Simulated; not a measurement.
# Is HfMoN2 (HfN-MoN rocksalt ordered along 001) a stable metal?

The plan: relax HfMoN2 (HfN-MoN rocksalt ordered along 001), check its phonons, and, if the lattice is stable, compute its Eliashberg function and ρ(T).

Method: DFT PBE, scalar-relativistic, plane waves, PAW.

The structure was built from a prototype and need not be the compound's stable phase.

## 1. The structure

It takes space group P4/mmm (No. 123, tetragonal). Conventional cell: a = 3.101 Å, b = 3.101 Å, c = 4.385 Å, α = 90.00°, β = 90.00°, γ = 90.00°. Hf has 6 N at 2.19 Å nearest. Nearest to N lie 2 Mo at 2.19 Å and 4 Hf at 2.19 Å. Mo has 6 N at 2.19 Å nearest. Nearest to N lie 2 Hf at 2.19 Å and 4 Mo at 2.19 Å. Farther neighbours and most contacts between anions are not listed.

## 2. Rough relaxation

Large forces or a large pressure at the start call for a first relaxation with loose thresholds.

input.yaml reads:

```yaml
crystal:
  lattice:
    - [2.1925, 2.1925, 0.0]
    - [-2.1925, 2.1925, 0.0]
    - [0.0, 0.0, 4.385]
  atoms:
    - { symbol: Hf, position: [0.0, 0.0, 0.0] }
    - { symbol: "N", position: [0.5, 0.5, 0.0] }
    - { symbol: Mo, position: [0.5, 0.5, 0.5] }
    - { symbol: "N", position: [0.0, 0.0, 0.5] }
kpoints:
  mp_grid: { grid: [6, 6, 4] }
hamiltonian:
  xc: pbe
scf:
  occupations: { method: gaussian, width: 0.1 }
output:
  forces: true
  stress: true
  eigenvalues: true
relax:
  adjacent_minimum: "off"
  f_tol: 0.05
  max_steps: 80
  cell: { stress_tol: 0.5 }
```

On the command line:

```
$ dft run input.yaml --threads 4 --pin off --max-ram 16384MiB --backend cpu --events-out ev --progress --plain --runs-dir out
```

Numbers of over 12 decimals in the logs are rounded to 6 here.

Output:

```text
The last accepted step is kept in <dir> (removed where the run ends without a failure and the disk answers)
Engine: dft, aarch64-unknown-linux-gnu
Pseudopotentials: kind: paw
Pseudopotential: Hf, paw, valence charge 26, recommended cutoff 420 eV (normal), Hf.paw
Pseudopotential: N, paw, valence charge 5, recommended cutoff 420 eV (normal), N.paw
Pseudopotential: Mo, paw, valence charge 14, recommended cutoff 420 eV (normal), Mo.paw
Functional definition: PBE
  parameter kappa = 0.804
  parameter beta = 0.066725
  exchange = pbe_x(kappa = kappa, mu = beta*pi^2/3)
  correlation = pbe_c(beta = beta)
Crystal: 4 atoms, lattice volume = 42.158 Å³
Basis set: ecut = 420 eV, 823 PW (Γ), exchange–correlation on 48×48×60 points (8 copies of the dense FFT grid, shifted against one another)
Bands: 30, of which v1, the nominal top of the filled ones, is band 25 counted from 1 (24 counted from 0)
Symmetry: 16 space group operations
Space group: P4/mmm (ITA 123), of the structure as read, at distance tolerance 3.5e-5 Å
k-points: 30 of 144
Non-local potential: Hf, projectors of the file, l = 0: 3, l = 1: 2, l = 2: 2, l = 3: 3
Non-local potential: N, projectors of the file, l = 0: 2, l = 1: 2, l = 2: 1
Non-local potential: Mo, projectors of the file, l = 0: 3, l = 1: 2, l = 2: 2, l = 3: 1
PAW form: soft (Blöchl's): semilocal exchange-correlation on the pseudo side does not see the compensation charge
PAW one-centre angular grid: Hf, 590 points (default); XC on 64 Gauss nodes
PAW one-centre angular grid: N, 110 points (default); XC on 64 Gauss nodes
PAW one-centre angular grid: Mo, 590 points (default); XC on 64 Gauss nodes
Initial density: superposition of atomic densities (neutral atoms: chi_scale 0, normalization atom), corrected by the library's trained network
Initial wavefunctions: pseudopotential atomic-orbital guess
Functional: x = pbe(κ = 0.804, μ = 0.219515), c = pbe(β = 0.066725)
SCF iter   1: F=—  HF=-21448.782742 eV  |F-HF|=—  |Δ(HF+E_count)|=         —  Δρ=1.12e-2  dr2=3.36e-2  ethr=1.77e-3  ⟨swp⟩=5.0  Hψ=3185  notcnv=0
preconditioner: auto → Kerker (q_TF=auto, 2.807 Å⁻¹)  [metal: Δε(μ)=0.048 eV  Ē_g=17.990 eV  σ=0.100 eV  W_gap=0.26  n_scr=14 (ndim 8)  ℏωp=38.8 eV  f_vac=0.000  D(μ)=3.89/eV (n_scr^D=48)]
SCF iter   2: F=—  HF=-21448.777173 eV  |F-HF|=—  |Δ(HF+E_count)|=   5.57e-3  Δρ=5.09e-3  dr2=9.49e-3  ethr=6.72e-5  ⟨swp⟩=1.4  Hψ=1159  notcnv=0
SCF iter   3: F=—  HF=-21448.775314 eV  |F-HF|=—  |Δ(HF+E_count)|=   1.86e-3  Δρ=8.89e-4  dr2=4.72e-4  ethr=1.90e-5  ⟨swp⟩=2.4  Hψ=1336  notcnv=0  defer=1
SCF iter   4: F=—  HF=-21448.775324 eV  |F-HF|=—  |Δ(HF+E_count)|=   9.88e-6  Δρ=4.20e-4  dr2=4.00e-5  ethr=9.44e-7  ⟨swp⟩=2.0  Hψ=1608  notcnv=0  defer=2
SCF iter   5: F=—  HF=-21448.775247 eV  |F-HF|=—  |Δ(HF+E_count)|=   7.72e-5  Δρ=1.39e-4  dr2=5.40e-6  ethr=8.00e-8  ⟨swp⟩=2.1  Hψ=1616  notcnv=0  defer=2
SCF iter   6: F=—  HF=-21448.775427 eV  |F-HF|=—  |Δ(HF+E_count)|=   1.80e-4  Δρ=5.29e-5  dr2=5.85e-7  ethr=1.08e-8  ⟨swp⟩=2.0  Hψ=1636  notcnv=0  defer=2
SCF iter   7: F=-21448.775427 eV  HF=-21448.775427 eV  |F-HF|=9.94e-9  |Δ(HF+E_count)|=   4.72e-8  Δρ=7.56e-6  dr2=1.51e-8  ethr=2.00e-10  ⟨swp⟩=6.4  Hψ=3611  notcnv=0
SCF 1 converged in 7 iterations: F = -21448.775427 eV  dr2 = 1.51e-8
  greatest PAW one-centre occupation: 0.998 electrons in one spin orbital (limit 2), on the Hf atom at site 0 (counted from 0), in its partial waves of l = 0
relax step   1: F+E_penalty+E_count = -21448.77542660 eV  Δ(F+E_penalty+E_count) = +0.000e0 eV  max|allowed force component| = 5.423e-30 eV/Å  Δτ_max = 0.0000 Å  P = +13.375 GPa  Ω = 42.158 Å³  (7 SCF iters, dr2 threshold 1.00e-7 eV, accepted)
Crystal: 4 atoms, lattice volume = 44.479 Å³
Basis set: ecut = 420 eV, 855 PW (Γ), exchange–correlation on 48×48×60 points (8 copies of the dense FFT grid, shifted against one another)
Initial density: handed on by an earlier stage of this run
Initial wavefunctions: those handed on with the density
iter 1 solved again at ethr=5.50e-4 eV; its pass at ethr=3.10e-3 eV (dr2=2.75e-1 eV) is discarded
SCF iter   1: F=—  HF=-21448.882030 eV  |F-HF|=—  |Δ(HF+E_count)|=         —  Δρ=1.68e-2  dr2=2.76e-1  ethr=5.50e-4  ⟨swp⟩=1.0  Hψ=4693  notcnv=0
preconditioner: auto → Kerker (q_TF=auto, 2.782 Å⁻¹)  [metal: Δε(μ)=0.027 eV  Ē_g=17.675 eV  σ=0.100 eV  W_gap=0.15  n_scr=14 (ndim 8)  ℏωp=37.8 eV  f_vac=0.000  D(μ)=3.69/eV (n_scr^D=36)]
SCF iter   2: F=—  HF=-21448.851657 eV  |F-HF|=—  |Δ(HF+E_count)|=   3.04e-2  Δρ=8.79e-3  dr2=9.54e-2  ethr=5.50e-4  ⟨swp⟩=1.3  Hψ=911  notcnv=0
SCF iter   3: F=—  HF=-21448.835659 eV  |F-HF|=—  |Δ(HF+E_count)|=   1.60e-2  Δρ=1.80e-3  dr2=2.43e-3  ethr=1.91e-4  ⟨swp⟩=1.8  Hψ=987  notcnv=0
SCF iter   4: F=—  HF=-21448.835578 eV  |F-HF|=—  |Δ(HF+E_count)|=   8.11e-5  Δρ=1.08e-3  dr2=3.49e-4  ethr=4.86e-6  ⟨swp⟩=2.0  Hψ=1744  notcnv=0  defer=1
SCF iter   5: F=—  HF=-21448.834992 eV  |F-HF|=—  |Δ(HF+E_count)|=   5.85e-4  Δρ=4.38e-4  dr2=6.53e-5  ethr=6.99e-7  ⟨swp⟩=2.0  Hψ=1592  notcnv=0  defer=1
SCF iter   6: F=—  HF=-21448.835144 eV  |F-HF|=—  |Δ(HF+E_count)|=   1.52e-4  Δρ=9.66e-5  dr2=3.59e-6  ethr=1.31e-7  ⟨swp⟩=2.4  Hψ=1670  notcnv=0  defer=1
SCF iter   7: F=—  HF=-21448.835141 eV  |F-HF|=—  |Δ(HF+E_count)|=   2.83e-6  Δρ=2.25e-5  dr2=1.94e-7  ethr=8.00e-10  ⟨swp⟩=7.1  Hψ=4329  notcnv=0
SCF iter   8: F=-21448.835141 eV  HF=-21448.835141 eV  |F-HF|=1.48e-7  |Δ(HF+E_count)|=   6.08e-8  Δρ=8.74e-6  dr2=3.31e-8  ethr=3.87e-10  ⟨swp⟩=4.0  Hψ=3246  notcnv=0
SCF 2 converged in 8 iterations: F = -21448.835141 eV  dr2 = 3.31e-8
relax step   2: F+E_penalty+E_count = -21448.83514100 eV  Δ(F+E_penalty+E_count) = -5.971e-2 eV  max|allowed force component| = 1.688e-28 eV/Å  Δτ_max = 0.0000 Å  P = -3.392 GPa  Ω = 44.479 Å³  energy of the carried Pulay correction = -7.507e-3 eV  (8 SCF iters, dr2 threshold 4.00e-7 eV, accepted)
Crystal: 4 atoms, lattice volume = 43.990 Å³
iter 1 solved again at ethr=2.56e-5 eV; its pass at ethr=3.10e-3 eV (dr2=1.28e-2 eV) is discarded
SCF iter   1: F=—  HF=-21448.844037 eV  |F-HF|=—  |Δ(HF+E_count)|=         —  Δρ=3.49e-3  dr2=1.23e-2  ethr=2.56e-5  ⟨swp⟩=1.9  Hψ=4230  notcnv=0
preconditioner: auto → Kerker (q_TF=auto, 2.787 Å⁻¹)  [metal: Δε(μ)=0.042 eV  Ē_g=17.839 eV  σ=0.100 eV  W_gap=0.22  n_scr=14 (ndim 8)  ℏωp=38.0 eV  f_vac=0.000  D(μ)=4.73/eV (n_scr^D=58)]
SCF iter   2: F=—  HF=-21448.842750 eV  |F-HF|=—  |Δ(HF+E_count)|=   1.29e-3  Δρ=1.75e-3  dr2=3.76e-3  ethr=2.47e-5  ⟨swp⟩=1.2  Hψ=907  notcnv=0
SCF iter   3: F=—  HF=-21448.842225 eV  |F-HF|=—  |Δ(HF+E_count)|=   5.25e-4  Δρ=4.50e-4  dr2=1.84e-4  ethr=7.52e-6  ⟨swp⟩=2.4  Hψ=1325  notcnv=0
SCF iter   4: F=—  HF=-21448.842299 eV  |F-HF|=—  |Δ(HF+E_count)|=   7.39e-5  Δρ=2.40e-4  dr2=2.95e-5  ethr=3.69e-7  ⟨swp⟩=2.0  Hψ=1593  notcnv=0
SCF iter   5: F=—  HF=-21448.842292 eV  |F-HF|=—  |Δ(HF+E_count)|=   7.25e-6  Δρ=8.24e-5  dr2=1.97e-6  ethr=5.89e-8  ⟨swp⟩=2.2  Hψ=1401  notcnv=0
SCF iter   6: F=-21448.842292 eV  HF=-21448.842292 eV  |F-HF|=1.52e-7  |Δ(HF+E_count)|=   3.29e-7  Δρ=1.62e-5  dr2=9.62e-8  ethr=8.00e-10  ⟨swp⟩=5.6  Hψ=3896  notcnv=0
SCF 3 converged in 6 iterations: F = -21448.842292 eV  dr2 = 9.62e-8
relax step   3: F+E_penalty+E_count = -21448.84229187 eV  Δ(F+E_penalty+E_count) = -7.151e-3 eV  max|allowed force component| = 2.879e-29 eV/Å  Δτ_max = 0.0000 Å  P = -0.238 GPa  Ω = 43.990 Å³  energy of the carried Pulay correction = -5.961e-3 eV  (6 SCF iters, dr2 threshold 4.00e-7 eV, accepted)
Initial wavefunctions: pseudopotential atomic-orbital guess (no wavefunctions were taken with the density)
iter 1 solved again at ethr=5.31e-8 eV; its pass at ethr=3.10e-3 eV (dr2=2.66e-5 eV) is discarded
SCF iter   1: F=—  HF=-21448.849313 eV  |F-HF|=—  |Δ(HF+E_count)|=         —  Δρ=3.00e-4  dr2=6.85e-6  ethr=5.31e-8  ⟨swp⟩=3.1  Hψ=5520  notcnv=0
preconditioner: auto → Kerker (q_TF=auto, 2.787 Å⁻¹)  [metal: Δε(μ)=0.009 eV  Ē_g=17.806 eV  σ=0.100 eV  W_gap=0.05  n_scr=14 (ndim 8)  ℏωp=38.0 eV  f_vac=0.000  D(μ)=4.72/eV (n_scr^D=58)]
SCF iter   2: F=—  HF=-21448.849484 eV  |F-HF|=—  |Δ(HF+E_count)|=   1.72e-4  Δρ=1.55e-4  dr2=1.54e-6  ethr=1.37e-8  ⟨swp⟩=2.0  Hψ=1610  notcnv=0
SCF iter   3: F=—  HF=-21448.849493 eV  |F-HF|=—  |Δ(HF+E_count)|=   8.36e-6  Δρ=4.53e-5  dr2=1.35e-7  ethr=3.08e-9  ⟨swp⟩=2.0  Hψ=1410  notcnv=0
SCF iter   4: F=—  HF=-21448.849493 eV  |F-HF|=—  |Δ(HF+E_count)|=   3.30e-7  Δρ=1.65e-5  dr2=5.44e-8  ethr=2.71e-10  ⟨swp⟩=2.1  Hψ=1631  notcnv=0
iter 5 did not close the SCF: its close was put off for the readings that it lacked (scf_convergence_deferred on its scf_iter line)
SCF iter   5: F=-21448.849493 eV  HF=-21448.849493 eV  |F-HF|=2.62e-10  |Δ(HF+E_count)|=   2.38e-8  Δρ=2.12e-6  dr2=8.88e-10  ethr=1.09e-10  ⟨swp⟩=2.0  Hψ=1398  notcnv=0
SCF iter   6: F=-21448.849493 eV  HF=-21448.849493 eV  |F-HF|=2.91e-11  |Δ(HF+E_count)|=  5.02e-10  Δρ=5.64e-7  dr2=7.29e-11  ethr=1.78e-12  ⟨swp⟩=2.1  Hψ=3224  notcnv=0
SCF 4 converged in 6 iterations: F = -21448.849493 eV  dr2 = 7.29e-11
relax step   4: F+E_penalty+E_count = -21448.84949300 eV  Δ(F+E_penalty+E_count) = -7.201e-3 eV  max|allowed force component| = 1.617e-29 eV/Å  Δτ_max = 0.0000 Å  P = -0.024 GPa  Ω = 43.990 Å³  stress off target by 2.80e-1 GPa  SCF on the basis re-selected at this cell (its energy is not comparable with the rows above)  (6 SCF iters)
basis re-selected at this cell: Δ(F+E_penalty+E_count) = -7.201e-3 eV, ΔP = +0.214 GPa vs the last step (what re-selecting the basis moved, of the pressure what is left beyond the Pulay correction that the steps carried, after the strain that the cell walked since its last selection, with what the two solves' SCF thresholds leave and, on support functions, any second-order correction that the steps lacked; it is no m [...]
SCF converged after 6 iterations
Free energy (F): -21448.849493 eV
Harris-Foulkes:  -21448.849493 eV  (|F-HF|=2.91e-11)
Internal energy: -21448.825900 eV  (E = F + TS)
E sigma→0 (E₀):  -21448.837696 eV
Entropy (-TS):   -0.023593 eV (-5.898 meV/atom)
Fermi energy:    21.986055 eV
--- Per-component energies (eV) ---
  E_band       = 135.132368
  E_kinetic    = 1129.175197
  E_local      = -6029.027074  (includes V_loc(G=0)·N_el)
  E_nonlocal   = -1009.440394
  E_hartree    = 2726.754063
  E_xc         = -605.201680
  E_vxc        = -650.295804  (∫ρ·V_xc dr)
  E_paw        = -10383.379878  (= ΣΔE_a)
  E_vpaw       = 1241.212075  (= ΣTr[D̂ρ^β])
  E_aug_tail   = 0.000248  (compensation charges beyond the density's cutoff)
  E_ewald      = -7277.706383
  E_smearing   = -0.023593  (= −TS)
  E_closure    = -0.000000  (closes the sum)
  Σ components = -21448.849493   (vs F -21448.849493, Δ=0.00e0)
--- Forces (eV/Å), atoms counted from 1 ---
  atom   1  Hf     0.00000000     0.00000000     0.00000000
  atom   2  N      0.00000000    -0.00000000     0.00000000
  atom   3  Mo     0.00000000    -0.00000000     0.00000000
  atom   4  N     -0.00000000     0.00000000     0.00000000
  max |Σ_I F_I| component: 4.58e-29 eV/Å
--- Stress (GPa, compression-positive) ---
        0.104815       0.000000       0.000000
        0.000000       0.104815       0.000000
        0.000000       0.000000      -0.280252
  P = ⅓ Tr σ = -0.0235 GPa (-0.235 kbar)
--- Band table (eV; the first three rows and the last of 30) ---
  k-point 0: bands = [... 21 lower, 19.2330, 19.2330, 19.2428, 20.3409, 20.3409, 20.9331, 21.6189, 22.0618, ... 1 higher]
  k-point 1: bands = [... 21 lower, 18.2665, 18.5228, 18.5228, 20.3833, 21.5957, 21.5957, 21.6913, 23.5288, ... 1 higher]
  k-point 2: bands = [... 21 lower, 18.1644, 18.1644, 18.2523, 19.7088, 21.7688, 22.6949, 22.6949, 24.2125, ... 1 higher]
  k-point 29: bands = [... 21 lower, 16.4740, 16.4740, 21.6573, 21.6573, 23.4717, 23.5177, 23.5177, 24.1379, ... 1 higher]
--- Relaxed structure (3 steps of the walk, 3 accepted, 1 SCFs on fresh bases) ---
  F+E_penalty+E_count = -21448.84949300 eV   max|allowed force component| = 1.617e-29 eV/Å   (the final SCF, on the basis selected at the relaxed cell)
  cell:  # Å, volume = 43.9903 Å³
    - [2.225910, 2.225910, 0.0]
    - [-2.225910, 2.225910, 0.0]
    - [0.0, 0.0, 4.439268]
  atoms:
    - { symbol: Hf, position: [0, 0, 0.0] }
    - { symbol: N, position: [0.500000, 0.500000, 0.0] }
    - { symbol: Mo, position: [0.500000, 0.500000, 0.500000] }
    - { symbol: N, position: [0, 0, 0.500000] }
```

Elapsed: 2.9 s, on 4 threads of Arm Neoverse V2, shared host; peak memory 0.38 GiB.

The steps of the relaxation:

```tsv
step	energy less that of the first step (eV)	largest force component (eV/Å)	pressure (GPa)	volume (Å³)
1	0.0000	0.0000	13.38	42.16
2	-0.0597	0.0000	-3.39	44.48
3	-0.0669	0.0000	-0.24	43.99
4*	-0.0741	0.0000	-0.02	43.99
```

Relaxation steps marked * repeat the geometry before them on a plane-wave basis chosen anew for their cell, so energy and pressure can jump there.

The run keeps the 16 symmetry operations that it works with, so distortions that break them were not tested.

```tsv
conventional cell, symmetrised	before	after	change
a (Å)	3.101	3.148	+1.5 %
b (Å)	3.101	3.148	+1.5 %
c (Å)	4.385	4.439	+1.2 %
volume (Å³/atom)	10.54	11.00	+4.3 %
```

The relaxed structure:

```cif
data_structure
_symmetry_space_group_name_H-M 'P 1'
_symmetry_Int_Tables_number 1
_cell_length_a 3.1479
_cell_length_b 3.1479
_cell_length_c 4.4393
_cell_angle_alpha 90.000
_cell_angle_beta 90.000
_cell_angle_gamma 90.000
_cell_volume 43.99
loop_
_atom_site_label
_atom_site_type_symbol
_atom_site_fract_x
_atom_site_fract_y
_atom_site_fract_z
_atom_site_occupancy
Hf1 Hf 0.00000 0.00000 0.00000 1
N2 N 0.50000 0.50000 0.00000 1
Mo3 Mo 0.50000 0.50000 0.50000 1
N4 N 0.00000 0.00000 0.50000 1
```

This step gave:

```
pressure          : -0.02354 GPa
volume per atom   : 11.00 Å³
metallic on mesh  : yes
gap on the k-mesh : 0 eV
```

The largest force is now zero by symmetry and the largest stress component 0.28 GPa.

## 3. Relaxation

The structure is brought to rest under this functional.

input.yaml, the sections that differ from step 2:

```yaml
crystal:
  lattice:
    - [2.2259099417, 2.2259099417, 0.0]
    - [-2.2259099417, 2.2259099417, 0.0]
    - [0.0, 0.0, 4.4392677326]
  atoms:
    - { symbol: Hf, position: [0.0, 0.0, 0.0] }
    - { symbol: "N", position: [0.5, 0.5, 0.0] }
    - { symbol: Mo, position: [0.5, 0.5, 0.5] }
    - { symbol: "N", position: [0.0, 0.0, 0.5] }
kpoints:
  mp_grid: { grid: [10, 10, 8] }
relax:
  adjacent_minimum: "off"
  f_tol: 0.005
  max_steps: 80
  cell: { stress_tol: 0.05 }
# hamiltonian, scf, output: as in step 2
```

Output:

```text
[the first part of the log is left out]
  E_vpaw       = 1241.187450  (= ΣTr[D̂ρ^β])
  E_aug_tail   = 0.000245  (compensation charges beyond the density's cutoff)
  E_ewald      = -7276.400601
  E_smearing   = -0.013950  (= −TS)
  E_closure    = -0.000000  (closes the sum)
  Σ components = -21448.860786   (vs F -21448.860786, Δ=0.00e0)
[...]
--- Stress (GPa, compression-positive) ---
       -0.011636      -0.000000      -0.000000
       -0.000000      -0.011636      -0.000000
       -0.000000      -0.000000       0.023072
  P = ⅓ Tr σ = -0.0001 GPa (-0.001 kbar)
--- Band table (eV; the first three rows and the last of 105) ---
[...]
--- Relaxed structure (5 steps of the walk, 5 accepted, 1 SCFs on fresh bases) ---
[...]
cell:  # Å, volume = 43.9764 Å³
    - [2.218856, 2.218856, 0]
    - [-2.218856, 2.218856, 0]
    - [0, 0, 4.466128]
  atoms:
    - { symbol: Hf, position: [0, 0, 0] }
    - { symbol: N, position: [0.500000, 0.500000, 0] }
    - { symbol: Mo, position: [0.500000, 0.500000, 0.500000] }
    - { symbol: N, position: [0, 0, 0.500000] }
```

Wall time 11 s (4 threads); peak memory 0.46 GiB; 39 s of CPU time.

Step by step:

```tsv
step	energy less that of the first step (eV)	largest force component (eV/Å)	pressure (GPa)	volume (Å³)
1	0.0000	0.0000	-0.11	43.99
2	-0.0036	0.0000	0.07	43.96
3	-0.0037	0.0000	-0.08	43.99
4	-0.0038	0.0000	0.05	43.97
5	-0.0037	0.0000	0.00	43.98
6	-0.0037	0.0000	0.00	43.98
```

The log counts 1 steps on a newly chosen plane-wave basis, not all of them marked here; energy and pressure can jump at such steps.

```tsv
conventional cell, symmetrised	before	after	change
a (Å)	3.148	3.138	-0.3 %
b (Å)	3.148	3.138	-0.3 %
c (Å)	4.439	4.466	+0.6 %
volume (Å³/atom)	11.00	10.99	-0.0 %
```

Final coordinates:

```xyz
4
Lattice="2.2189 2.2189 0.0000 -2.2189 2.2189 0.0000 0.0000 0.0000 4.4661" Properties=species:S:1:pos:R:3 pbc="T T T"
Hf    0.0000    0.0000    0.0000
N     0.0000    2.2189    0.0000
Mo    0.0000    2.2189    2.2331
N     0.0000    0.0000    2.2331
```

Numbers from this step:

* pressure: -6.63e-5 GPa
* volume per atom: 10.99 Å³

The largest force is now zero by symmetry and the largest stress component 0.023 GPa.

## 4. Relaxing tightly for phonons

No force is left; the cell is relaxed once more with another smearing and tight thresholds.

input.yaml reads:

```yaml
crystal:
  lattice:
    - [2.2188556392, 2.2188556392, 0.0]
    - [-2.2188556392, 2.2188556392, 0.0]
    - [0.0, 0.0, 4.4661279023]
  atoms:
    - { symbol: Hf, position: [0.0, 0.0, 0.0] }
    - { symbol: "N", position: [0.5, 0.5, 0.0] }
    - { symbol: Mo, position: [0.5, 0.5, 0.5] }
    - { symbol: "N", position: [0.0, 0.0, 0.5] }
kpoints:
  mp_grid: { grid: [8, 8, 6] }
hamiltonian:
  xc: pbe
scf:
  occupations: { method: methfessel_paxton, width: 0.2 }
output:
  forces: true
  stress: true
  eigenvalues: true
relax:
  adjacent_minimum: "off"
  f_tol: 0.001
  max_steps: 60
  cell: { stress_tol: 0.01 }
```

Output:

```text
[the first part of the log is left out]
  E_vpaw       = 1241.219580  (= ΣTr[D̂ρ^β])
  E_aug_tail   = 0.000245  (compensation charges beyond the density's cutoff)
  E_ewald      = -7275.025061
  E_smearing   = -0.014350  (= −TS)
  E_closure    = -0.000000  (closes the sum)
  Σ components = -21448.836885   (vs F -21448.836885, Δ=0.00e0)
[...]
--- Stress (GPa, compression-positive) ---
        0.004908       0.000000       0.000000
       -0.000000       0.004908       0.000000
        0.000000       0.000000      -0.000348
  P = ⅓ Tr σ = 0.0032 GPa (0.032 kbar)
--- Band table (eV; the first three rows and the last of 60) ---
[...]
--- Relaxed structure (4 steps of the walk, 4 accepted, 1 SCFs on fresh bases) ---
[...]
cell:  # Å, volume = 44.0094 Å³
    - [2.220807, 2.220807, 0.0]
    - [-2.220807, 2.220807, 0.0]
    - [0.0, 0.0, 4.461634]
  atoms:
    - { symbol: Hf, position: [0, 0, 0.0] }
    - { symbol: N, position: [0.5, 0.5, 0.0] }
    - { symbol: Mo, position: [0.5, 0.5, 0.5] }
    - { symbol: N, position: [0, 0, 0.5] }
```

Elapsed: 5.8 s, on 4 threads; peak memory 0.42 GiB; 19 s of CPU time.

Relaxation path:

```tsv
step	energy less that of the first step (eV)	largest force component (eV/Å)	pressure (GPa)	volume (Å³)
1	0.0000	0.0000	0.23	43.98
2	0.0000	0.0000	-0.08	44.02
3	-0.0001	0.0000	0.02	44.01
4	-0.0001	0.0000	0.00	44.01
5	-0.0002	0.0000	0.00	44.01
```

The log counts 1 steps on a newly chosen plane-wave basis, not all of them marked here; energy and pressure can jump at such steps.

```tsv
conventional cell, symmetrised	before	after	change
a (Å)	3.138	3.141	+0.1 %
b (Å)	3.138	3.141	+0.1 %
c (Å)	4.466	4.462	-0.1 %
volume (Å³/atom)	10.99	11.00	+0.1 %
```

The relaxed structure:

```xyz
4
Lattice="2.2208 2.2208 0.0000 -2.2208 2.2208 0.0000 0.0000 0.0000 4.4616" Properties=species:S:1:pos:R:3 pbc="T T T"
Hf    0.0000    0.0000    0.0000
N     0.0000    2.2208    0.0000
Mo    0.0000    2.2208    2.2308
N     0.0000    0.0000    2.2308
```

This step gave:

* pressure: 0.003156 GPa
* volume per atom: 11.00 Å³

The largest force is now zero by symmetry and the largest stress component 0.0049 GPa, small enough for phonons.

[end of part 1 of 2]

[Logs are printed without paths, hosts, clocks, repeated set-up lines and the standing remarks that a program may print on its own settings, such as how far it seeks lower states.]

[Hosts, paths, dates, database ids (printed as entryN), source tags and the programs' standing remarks are cut or masked in the printed files.]
